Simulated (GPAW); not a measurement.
# Near-edge structure at the As K edge of zinc-blende (GaAs)₁₋ₓ(AlAs)ₓ at x = 0.25, part 2 of 3

Aim: the As K edge in zinc-blende (GaAs)₁₋ₓ(AlAs)ₓ at x = 0.25, one member of a composition series.

GPAW 26.7.0; X-ray absorption from dipole matrix elements to empty bands, plane-wave PAW LDA.

So far. Step 3 (The field without a hole): The mesh shows a gap of 0.59 eV. The excited electron is kept all the same, so that all members of the series, with or without a gap, are treated alike.

### Step 5. Spectrum with XCH, As atom 6

The holes are 8.0 Å apart. In GPAW the data set carries the hole's charge, so charge=0 means a charged cell and charge=-1 a neutral one. The excited electron is kept in the cell, where it fills the lowest empty states and screens the hole. After the field has converged, empty bands are computed with the density fixed and the dipole matrix elements are summed.

The absorber has 1 Al at 2.45 Å and 3 Ga at 2.45 Å (tetrahedral).

xas.py reads:

```python
import numpy as np
from ase import Atoms
from ase.parallel import parprint, paropen
from gpaw import GPAW, PW, FermiDirac, Mixer, MixerDif, setup_paths
from gpaw.test import gen
setup_paths.insert(0, '.')
gen('As', name='fch1s', xcname='LDA', corehole=(1, 0, 1), write_xml=True)
from gpaw.mpi import world
world.barrier()

atoms = Atoms('GaAsGaAsGaAsAlAsGaAsAlAsGaAsGaAs',
    cell=[[0, 5.655, 5.655],
     [5.655, 0, 5.655],
     [5.655, 5.655, 0]],
    scaled_positions=[[0.9985055, 0.0002857, 0.0005782],
     [0.1240094, 0.1242054, 0.1263815],
     [0.0006597, 0.9993822, 0.5016571],
     [0.1272886, 0.1243238, 0.6253068],
     [0.998258, 0.4995009, 0.00082],
     [0.1220262, 0.6248762, 0.1265237],
     [0.0003329, 0.4984126, 0.5010439],
     [0.1246252, 0.6241614, 0.6257029],
     [0.499305, 0.9988666, 0.998967],
     [0.6233493, 0.1235127, 0.1253245],
     [0.5014822, 0.9993812, 0.4998739],
     [0.6255587, 0.1258352, 0.6238623],
     [0.4971265, 0.4986938, 0.9986953],
     [0.623074, 0.6237661, 0.1235631],
     [0.4999947, 0.5013913, 0.4988753],
     [0.6261017, 0.625184, 0.6234875]],
    pbc=True)
atoms.calc = calc = GPAW(legacy_gpaw=True, mode=PW(400, force_complex_dtype=True), xc='LDA', setups={5: 'fch1s'},
    kpts={'size': (3, 3, 3), 'gamma': True}, occupations=FermiDirac(0.04),
    charge=-1, mixer=Mixer(0.1, 5, 50), maxiter=150,
    convergence={'density': 0.0001, 'eigenstates': 1e-6}, txt='scf.txt')
energy = atoms.get_potential_energy() + calc.get_reference_energy()
ef = calc.get_fermi_level()
out = dict(energy=energy, fermi=ef, forces=atoms.get_forces().tolist())
parprint(f'all-electron energy {energy:.4f} eV, Fermi level {ef:.4f} eV')
ev = np.array([[calc.get_eigenvalues(k, s) for k in range(len(calc.get_ibz_k_points()))] for s in range(calc.get_number_of_spins())])
out['homo'], out['lumo'], out['counts'] = ev[ev < ef].max(), ev[ev > ef].min(), sorted(set((ev < ef).sum((0, 2)).tolist()))
out['filled'] = (ev[:, 0] < ef).sum(1).tolist()

from ase.units import Ha
from gpaw.xas import dipole_matrix_elements
nb = int(calc.get_number_of_electrons() / 2) + 185
top, nb = nb, nb + 8 + nb // 12
nscf = calc.fixed_density(kpts={'size': (4, 4, 4), 'gamma': True}, nbands=nb,
    convergence={'bands': top, 'eigenstates': 5e-3}, maxiter=60, txt='nscf.txt')
cell = atoms.cell.array
ops = [cell.T @ U.T @ np.linalg.inv(cell.T) for U in nscf.wfs.kd.symmetry.op_scc]
filled = [32]  # bands filled in the ground state, by spin
E = np.arange(-6, 30, 0.1)
fwhm = np.interp(E, [4, 25], [2.14, 3.5])
Y, X, zero, highest = 0, 0, 1e9, 1e9
for spin in range(nscf.get_number_of_spins()):
    wfs = nscf.wfs
    mine = wfs.bd.get_slice()  # this rank's bands
    A = dipole_matrix_elements(wfs.setups[5])
    eps = np.zeros((wfs.kd.nibzkpts, nb))
    d = np.zeros((3, A.shape[1], wfs.kd.nibzkpts, nb), complex)
    for kpt in wfs.kpt_u:
        if kpt.s == spin and 5 in kpt.P_ani:
            eps[kpt.k, mine] = kpt.eps_n * Ha
            d[:, :, kpt.k, mine] = (kpt.weight * wfs.nspins / 2) ** 0.5 * np.inner(A, kpt.P_ani[5])
    world.sum(eps)
    world.sum(d)
    T = np.einsum('amkn,bmkn->abkn', d, d.conj()).real
    T = sum(np.einsum('ai,ijkn,bj->abkn', R, T, R) for R in ops) / len(ops)
    empty = np.ones_like(eps, bool) & (np.arange(nb) >= filled[spin])
    zero, highest = min(zero, eps[empty].min()), min(highest, eps[:, top - 1].min())
    lines = [(eps, T, empty)] if spin == 0 else lines + [(eps, T, empty)]
for eps, T, empty in lines:
    f = np.einsum('aakn->akn', T).reshape(3, -1)
    x = eps.ravel() - zero
    w = np.interp(x, E, fwhm) / 2.35482
    g = np.exp(-0.5 * ((E[:, None] - x) / w) ** 2) / (w * (2 * np.pi) ** 0.5)
    Y = Y + (f * empty.ravel()) @ g.T
    X = X + (f * ~empty.ravel()) @ g.T
out.update(E=E.round(2).tolist(), xas=Y.tolist(), xes=X.tolist(), zero=zero, valid=highest - zero, nk=len(eps), nb=nb)
for i in range(0, len(E), 10):
    parprint(f'{E[i]:7.2f}', *(f'{v:10.3e}' for v in Y[:, i]))
import json
with paropen('out.json', 'w') as f:
    json.dump(out, f)
```

Command:

```console
$ OMP_NUM_THREADS=1 mpirun -n 4 gpaw python xas.py
```

Numbers of over 12 decimals in the logs are rounded to 6 here.

Log:

```text
Input parameters:
  charge: -1
  convergence: {density: 0.0001,
                eigenstates: 1e-06}
  kpts: {gamma: True,
         size: (3, 3, 3)}
  maxiter: 150
  mixer: {backend: pulay,
          beta: 0.1,
          method: separate,
          nmaxold: 5,
          weight: 50}
  mode: {ecut: 400.0,
         force_complex_dtype: True,
         name: pw}
  occupations: {fixmagmom: False,
                name: fermi-dirac,
                width: 0.04}
  setups: {5: fch1s}

Initialize ...

[... PAW data sets ...]

Reference energy: -809474.215090  # eV

Spin-paired calculation

[... convergence settings ...]
Symmetries present (total): 1
  [... symmetry matrices ...]

27 k-points: 3 x 3 x 3 Monkhorst-Pack grid
14 k-points in the irreducible part of the Brillouin zone
       k-points in crystal coordinates                weights
   0:     0.00000000    0.00000000    0.00000000          1/27
   1:     0.00000000    0.00000000    0.33333333          2/27
   2:     0.00000000    0.33333333   -0.33333333          2/27
   3:     0.00000000    0.33333333    0.00000000          2/27
   4:     0.00000000    0.33333333    0.33333333          2/27
   5:     0.33333333   -0.33333333   -0.33333333          2/27
   6:     0.33333333   -0.33333333    0.00000000          2/27
   7:     0.33333333   -0.33333333    0.33333333          2/27
   8:     0.33333333    0.00000000   -0.33333333          2/27
   9:     0.33333333    0.00000000    0.00000000          2/27
          ...
  13:     0.33333333    0.33333333    0.33333333          2/27

Wave functions: Plane wave expansion
  Cutoff energy: 400.000 eV
  Number of coefficients (min, max): 6534, 6615
  Pulay-stress correction: 0.000000 eV/Ang^3 (de/decut=0.000000)
  Using FFTW library
  Wavefunction extrapolation:
    Improved wavefunction reuse through dual PAW basis

Occupation numbers: Fermi-Dirac:
  width: 0.0400  # eV

Eigensolver
   Davidson(niter=2)

Densities:
  Coarse grid: 40*40*40 grid
  Fine grid: 80*80*80 grid
  Total Charge: 0.000000

Density mixing:
  Method: separate
  Backend: pulay
  Linear mixing parameter: 0.1
  old densities: 5
  Width of damping distribution: 1.1
  Damping of long wavelength oscillations: 50

[... Hamiltonian set-up ...]
Number of atoms: 16
Number of atomic orbitals: 64
Number of bands in calculation: 43
Number of valence electrons: 65
Bands to converge: occupied

... initialized

Initializing position-dependent things.

Density initialized from atomic densities
Creating initial wave functions:
  43 bands from LCAO basis set

                                        Ga

                 Ga         As Al
                                 Ga
                    As
          Ga            Ga
                     As
                             Ga
             As            As

                  As
                    AsAl

           As

Atomic positions and initial magnetic moments

Positions:
   0 Ga     0.004885    5.649818    5.648164    ( 0.0000,  0.0000,  0.0000)
   1 As     1.417069    1.415961    1.403655    ( 0.0000,  0.0000,  0.0000)
   2 Ga     8.488377    2.840602    5.655237    ( 0.0000,  0.0000,  0.0000)
   3 As     4.239161    4.255927    1.422868    ( 0.0000,  0.0000,  0.0000)
   4 Ga     2.829315    5.649786    8.469827    ( 0.0000,  0.0000,  0.0000)
   5 As     4.249166    1.405550    4.223733    ( 0.0000,  0.0000,  0.0000)
   6 Al     5.651927    2.835286    2.820406    ( 0.0000,  0.0000,  0.0000)
[...]
13 As     4.226147    4.222233    7.050881    ( 0.0000,  0.0000,  0.0000)
  14 Ga     5.656508    5.648610    5.662838    ( 0.0000,  0.0000,  0.0000)
  15 As     7.061237    7.066427    7.076021    ( 0.0000,  0.0000,  0.0000)

Unit cell:
           periodic     x           y           z      points  spacing
  1. axis:    yes    0.000000    5.655000    5.655000    40     0.1632
  2. axis:    yes    5.655000    0.000000    5.655000    40     0.1632
  3. axis:    yes    5.655000    5.655000    0.000000    40     0.1632

  Lengths:   7.997378   7.997378   7.997378
  Angles:   60.000000  60.000000  60.000000

Effective grid spacing dv^(1/3) = 0.1781

iter:   1   -91.360190
iter:   2   -89.930506   -2.09  -0.84
iter:   3   -88.196876   -1.43  -0.90
iter:   4   -88.226093   -2.14  -1.17
iter:   5   -88.011760   -2.51  -1.27
iter:   6   -88.044840   -2.51  -1.86
iter:   7   -87.980338   -2.95  -2.00
iter:   8   -87.980504   -4.60  -2.61
iter:   9   -87.979514c  -4.90  -2.65
iter:  10   -87.979390c  -5.32  -3.00
iter:  11   -87.979722c  -4.94  -3.18
iter:  12   -87.979316c  -5.12  -3.08
iter:  13   -87.979314c  -7.24c -3.69
iter:  14   -87.979329c  -6.60c -3.84
iter:  15   -87.979313c  -6.85c -3.90
iter:  16   -87.979312c  -7.85c -4.48c

Converged after 16 iterations.

Dipole moment: (-26.970644, -27.405045, -26.934335) |e|*Ang

Energy contributions relative to reference atoms: (reference = -809474.215090)

Kinetic:       +223.711382
Potential:     -203.458509
External:        +0.000000
XC:            -108.284059
Entropy (-ST):   -0.011359
Local:           +0.057555
SIC:             +0.000000
--------------------------
Free energy:    -87.984992
Extrapolated:   -87.979312

Showing only first 2 kpts
 Kpt  Band  Eigenvalues  Occupancy
  0    30      4.42345    2.00000
  0    31      4.43697    2.00000
  0    32      4.63017    2.00000
  0    33      5.36336    1.99995

  1    30      4.05405    2.00000
  1    31      4.07275    2.00000
  1    32      5.41569    1.99981
[...]
Fermi level: 5.78579

No gap
No difference between direct/indirect transitions

Forces in eV/Ang:
  0 Ga    0.59282   -0.46386    0.50053
  1 As   -0.01469    0.11305   -0.01317
  2 Ga    0.00327   -0.09872   -0.03552
  3 As   -0.11476   -0.04817    0.01251
  4 Ga   -0.51351   -0.50328   -0.58655
  5 As    0.18164    0.19135   -0.14965
  6 Al    0.35795    0.34545   -0.30619
[...]
13 As    0.13602    0.00591   -0.02127
 14 Ga   -0.11973   -0.00693   -0.06305
 15 As   -0.01161   -0.10818    0.03782
Scalar-relativistic atomic LDA calculation for As (Arsenic, Z=33)
Core hole in 1s state (1s occupation: 1.0)
600 radial gridpoints.
|------------------------------------------------|
|------------------------------------------------|
[... the atom generator's iteration count ...]

Energy contributions:
-------------------------
Kinetic:    +1848.221203
XC:           -71.222916
Potential:  -3597.180510
-------------------------
Total:      -1820.182222

state      eigenvalue         ekin         rmax
-----------------------------------------------
1s^1.0 :  -444.459913   558.285946        0.030
2s^2.0 :   -58.180552   111.436223        0.167
2p^6.0 :   -52.176827   110.075392        0.132
3s^2.0 :    -8.028461    26.279806        0.509
3p^6.0 :    -5.986494    24.168502        0.501
3d^10.0:    -2.371475    19.328099        0.450
4s^2.0 :    -0.979366     3.858684        1.503
4p^3.0 :    -0.574271     2.680492        1.743
-----------------------------------------------
(units: Bohr and Hartree)

Generating PAW setup
Kinetic energy of the core from tauc = 1852.031774
Cutoffs:
rc(s)=2.000
rc(p)=2.000
rc(d)=2.000
rc(vbar)=1.800
rc(comp)=2.000
rc(nct)=2.000

Kinetic energy of the core states: 1832.462358
Charge: 1.0
Core electrons: 27.0
Valence electrons: 5.0
Pseudo-core charge: 0.757500
Shape function alpha=2.500
Pseudo-electron charge 6.380557
state    eigenvalue         norm
--------------------------------
4s(2) :    -0.979366     1.263349
*s    :     0.020634
4p(3) :    -0.574271     1.032119
*p    :     0.425729
*d    :     0.000000
--------------------------------

Diagonalizing with gridspacing h=0.050

state   all-electron     PAW
-------------------------------
4s:      -0.979366    -0.979786
4p:      -0.574271    -0.574667
*d:                   -0.129500
*f:                   -0.019130
-------------------------------
all-electron energy -809562.1944 eV, Fermi level 5.7858 eV
[...]
27.00  1.067e-07  1.071e-07  1.071e-07
  28.00  8.413e-08  8.438e-08  8.446e-08
  29.00  6.455e-08  6.460e-08  6.478e-08
```

Wall time 5.8 min (4 MPI ranks of Arm Neoverse V1, shared host); peak memory 0.71 GiB.

The As K spectrum, As atom 6, excited-electron core hole (neutral cell) (energy from the bottom of the conduction band, which holds the excited electron; intensity scaled to a mean of 1 over the first 20 eV):

| E (eV) | intensity |
| --- | --- |
| -2.0 | 0.00 |
| -1.0 | 0.02 |
| 0.0 | 0.19 |
| 1.0 | 0.67 |
| 2.0 | 1.08 |
| 3.0 | 1.17 |
| 4.0 | 1.42 |
| 5.0 | 1.46 |
| 6.0 | 1.29 |
| 7.0 | 1.34 |
| 8.0 | 1.29 |
| 9.0 | 1.15 |
| 10.0 | 0.98 |
| 11.0 | 0.82 |
| 12.0 | 0.81 |
| 13.0 | 0.86 |
| 14.0 | 0.84 |
| 15.0 | 0.77 |
| 16.0 | 0.74 |
| 17.0 | 0.82 |
| 18.0 | 0.91 |
| 19.0 | 0.91 |
| 20.0 | 0.88 |
| 21.0 | 0.89 |
| 22.0 | 0.89 |
| 23.0 | 0.86 |
| 24.0 | 0.90 |
| 25.0 | 1.01 |
| 26.0 | 1.05 |
| 27.0 | 0.93 |

Main maxima below 27 eV (height): 4.6 eV (1.50), 7.2 eV (1.35), 13.4 eV (0.86), 18.4 eV (0.92) and 25.8 eV (1.05). A K edge sees empty p states on the absorber.

The energy difference (zero at 11881 eV) isn't read as a photon energy: for so heavy an absorber the terms left out (the hole's spin, the functional's error) amount to tens of eV or more.

### Step 6. Cell without a hole, the energy reference

The absorbing element, whose data set is made anew, changes for the next run, so it gets a reference energy of its own.

scf.py reads:

```python
import numpy as np
from ase import Atoms
from ase.parallel import parprint, paropen
from gpaw import GPAW, PW, FermiDirac, Mixer, MixerDif, setup_paths
from gpaw.test import gen
setup_paths.insert(0, '.')
gen('Ga', name='nch1s', xcname='LDA', corehole=(1, 0, 0), write_xml=True)
from gpaw.mpi import world
world.barrier()

atoms = Atoms('GaAsGaAsGaAsAlAsGaAsAlAsGaAsGaAs',
    cell=[[0, 5.655, 5.655],
     [5.655, 0, 5.655],
     [5.655, 5.655, 0]],
    scaled_positions=[[0.9985055, 0.0002857, 0.0005782],
     [0.1240094, 0.1242054, 0.1263815],
     [0.0006597, 0.9993822, 0.5016571],
     [0.1272886, 0.1243238, 0.6253068],
     [0.998258, 0.4995009, 0.00082],
     [0.1220262, 0.6248762, 0.1265237],
     [0.0003329, 0.4984126, 0.5010439],
     [0.1246252, 0.6241614, 0.6257029],
     [0.499305, 0.9988666, 0.998967],
     [0.6233493, 0.1235127, 0.1253245],
     [0.5014822, 0.9993812, 0.4998739],
     [0.6255587, 0.1258352, 0.6238623],
     [0.4971265, 0.4986938, 0.9986953],
     [0.623074, 0.6237661, 0.1235631],
     [0.4999947, 0.5013913, 0.4988753],
     [0.6261017, 0.625184, 0.6234875]],
    pbc=True)
atoms.calc = calc = GPAW(legacy_gpaw=True, mode=PW(400, force_complex_dtype=True), xc='LDA', setups={0: 'nch1s'},
    kpts={'size': (3, 3, 3), 'gamma': True}, occupations=FermiDirac(0.02),
    charge=0, mixer=Mixer(0.1, 5, 50), maxiter=150,
    convergence={'density': 0.0001, 'eigenstates': 1e-6}, txt='scf.txt')
energy = atoms.get_potential_energy() + calc.get_reference_energy()
ef = calc.get_fermi_level()
out = dict(energy=energy, fermi=ef, forces=atoms.get_forces().tolist())
parprint(f'all-electron energy {energy:.4f} eV, Fermi level {ef:.4f} eV')
ev = np.array([[calc.get_eigenvalues(k, s) for k in range(len(calc.get_ibz_k_points()))] for s in range(calc.get_number_of_spins())])
out['homo'], out['lumo'], out['counts'] = ev[ev < ef].max(), ev[ev > ef].min(), sorted(set((ev < ef).sum((0, 2)).tolist()))
out['filled'] = (ev[:, 0] < ef).sum(1).tolist()
import json
with paropen('out.json', 'w') as f:
    json.dump(out, f)
```

Command:

```console
$ OMP_NUM_THREADS=1 mpirun -n 4 gpaw python scf.py
```

Log:

```text
Input parameters:
  convergence: {density: 0.0001,
                eigenstates: 1e-06}
  kpts: {gamma: True,
         size: (3, 3, 3)}
  maxiter: 150
  mixer: {backend: pulay,
          beta: 0.1,
          method: separate,
          nmaxold: 5,
          weight: 50}
  mode: {ecut: 400.0,
         force_complex_dtype: True,
         name: pw}
  occupations: {fixmagmom: False,
                name: fermi-dirac,
[...]
4s(2) :    -0.336865     1.140380
*s    :     0.663135
4p(1) :    -0.100461     1.012264
*p    :     0.899539
*d    :     0.000000
--------------------------------

Diagonalizing with gridspacing h=0.050

state   all-electron     PAW
-------------------------------
4s:      -0.336865    -0.337024
4p:      -0.100461    -0.100552
*d:                    0.030615
*f:                    0.065359
-------------------------------
all-electron energy -821442.9090 eV, Fermi level 4.7901 eV
[key lines of the parts left out:]
Converged after 15 iterations.
Dipole moment: (-26.733545, -26.680952, -26.569565) |e|*Ang
Free energy:    -78.467222
Fermi level: 4.79008
```

Elapsed: 38 s, on 4 MPI ranks; peak memory 0.32 GiB.

Reference energy: -821442.909 eV with the cores included.

[end of part 2 of 3]

[Banner, clock and machine lines of the logs are left out without a mark of their own.]

[Logs are printed without paths, hosts, clocks, repeated set-up lines and the standing remarks that a program may print on its own settings, such as how far it seeks lower states.]

[Hosts, paths, dates, database ids (printed as entryN), source tags and the programs' standing remarks are cut or masked in the printed files.]

[Lists of maxima count a maximum above −3 eV only where it reaches 4 % of the highest in the window and stands out from its surroundings by 2 % of it (1.5 % where it reaches 55 %); shoulders and weaker maxima are passed over, and of the rest the first, up to two pre-edge ones and the few strongest are named.]
